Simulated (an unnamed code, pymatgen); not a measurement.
**What cell gives these lines?**

The list is the powder pattern of one crystalline phase, taken with neutrons of λ = 1.622 Å (absorption by In left out). It contains W, In, Ag, Ga and S. Its calculated density is 8.53 g/cm³.

The pattern is calculated, not measured: kinematic powder neutron diffraction, constant wavelength, bound coherent scattering lengths of natural elements, Lorentz factor 1/(sin² θ cos θ), nuclear scattering alone (pymatgen; isotropic B of 0.81 Å² (W), 0.71 Å² (In), 0.82 Å² (Ag), 0.93 Å² (Ga) and 0.94 Å² (S)). Listed are lines of intensity 1 or more between 0° and 35°.

```csv
2θ (°),d (Å),I
13.773,6.7638,99.5
14.285,6.5224,33.5
24.277,3.8569,31.1
25.168,3.7224,42.3
27.750,3.3819,4.8
28.799,3.2612,4.0
30.034,3.1300,34.4
31.862,2.9547,1.4
31.891,2.9520,1.3
34.858,2.7076,100.0
34.885,2.7056,100.0
```

Q: What are the crystal system, the lattice parameters and the possible space groups?

A cell with monoclinic axes accounts for every line: 1/d² = h²a*² + k²b*² + l²c*² + 2hl a*c* cos β*. Least squares over the listed lines gives a*² = 0.018042, b*² = 0.005465, c*² = 0.114546 and 2a*c* cos β* = 0.035982 Å⁻².

| 2θ (°) | 1/d² obs | hkl | 1/d² calc |
| --- | --- | --- | --- |
| 13.773 | 0.02186 | 020 | 0.02186 |
| 14.285 | 0.02351 | 110 | 0.02351 |
| 24.277 | 0.06723 | 130 | 0.06722 |
| 25.168 | 0.07217 | 200 | 0.07217 |
| 27.750 | 0.08743 | 040 | 0.08743 |
| 28.799 | 0.09403 | 220 | 0.09403 |
| 30.034 | 0.10207 | 1 1 -1 | 0.10207 |
| 31.862 | 0.11455 | 001 | 0.11455 |
| 31.891 | 0.11475 | 2 0 -1 | 0.11475 |
| 34.858 | 0.13640 | 021 | 0.13640 |
| 34.885 | 0.13661 | 2 2 -1 | 0.13661 |

Cell: a = 8.1067 Å, b = 13.5276 Å, c = 3.2174 Å, β = 113.31°; volume 324.0 Å³. Other choices of a and c in the same plane describe the same lattice.

All indices obey h+k=2n, so the lattice is C-centred (C). The space group sets no further condition on zones or rows. Absences alone leave C2, Cm and C2/m; intensities must choose among them.

The cell's mass is ρV/1.6605 = 1664 u, which 2 × InGaAg2W2S2 (832.09 u each) matches.

Structure used (InGaAg2W2S2, C2 (no. 5)):

| site | atom | x | y | z |
| --- | --- | --- | --- | --- |
| 4c | W | 0.1697 | 0.8579 | 0.6697 |
| 2b | In | 1/2 | 0.9289 | 1/2 |
| 2b | Ag | 1/2 | 0.5441 | 1/2 |
| 2a | Ag | 1/2 | 0.7447 | 0 |
| 2a | Ga | 0 | 0.7328 | 0 |
| 4c | S | 0.2093 | 0.6713 | 0.7089 |

A made-up structure: cell and coordinates come from a PBE relaxation of a made-up starting structure.

What the underlying runs cost (InGaAg2W2S2), all on 4 threads of Arm Neoverse N1, shared host:

| program | run | level | atoms | k-mesh | cutoff | wall time |
| --- | --- | --- | --- | --- | --- | --- |
| pymatgen | neutron powder pattern | – | – | – | – | 1.8 s |
| unnamed code | cell relaxation | PBE | 8 | 5×5×7 | 420 eV | 18 min |

[Logs are printed without paths, hosts, clocks, repeated set-up lines and the standing remarks that a program may print on its own settings, such as how far it seeks lower states.]

[A formula made up here can match a known compound.]
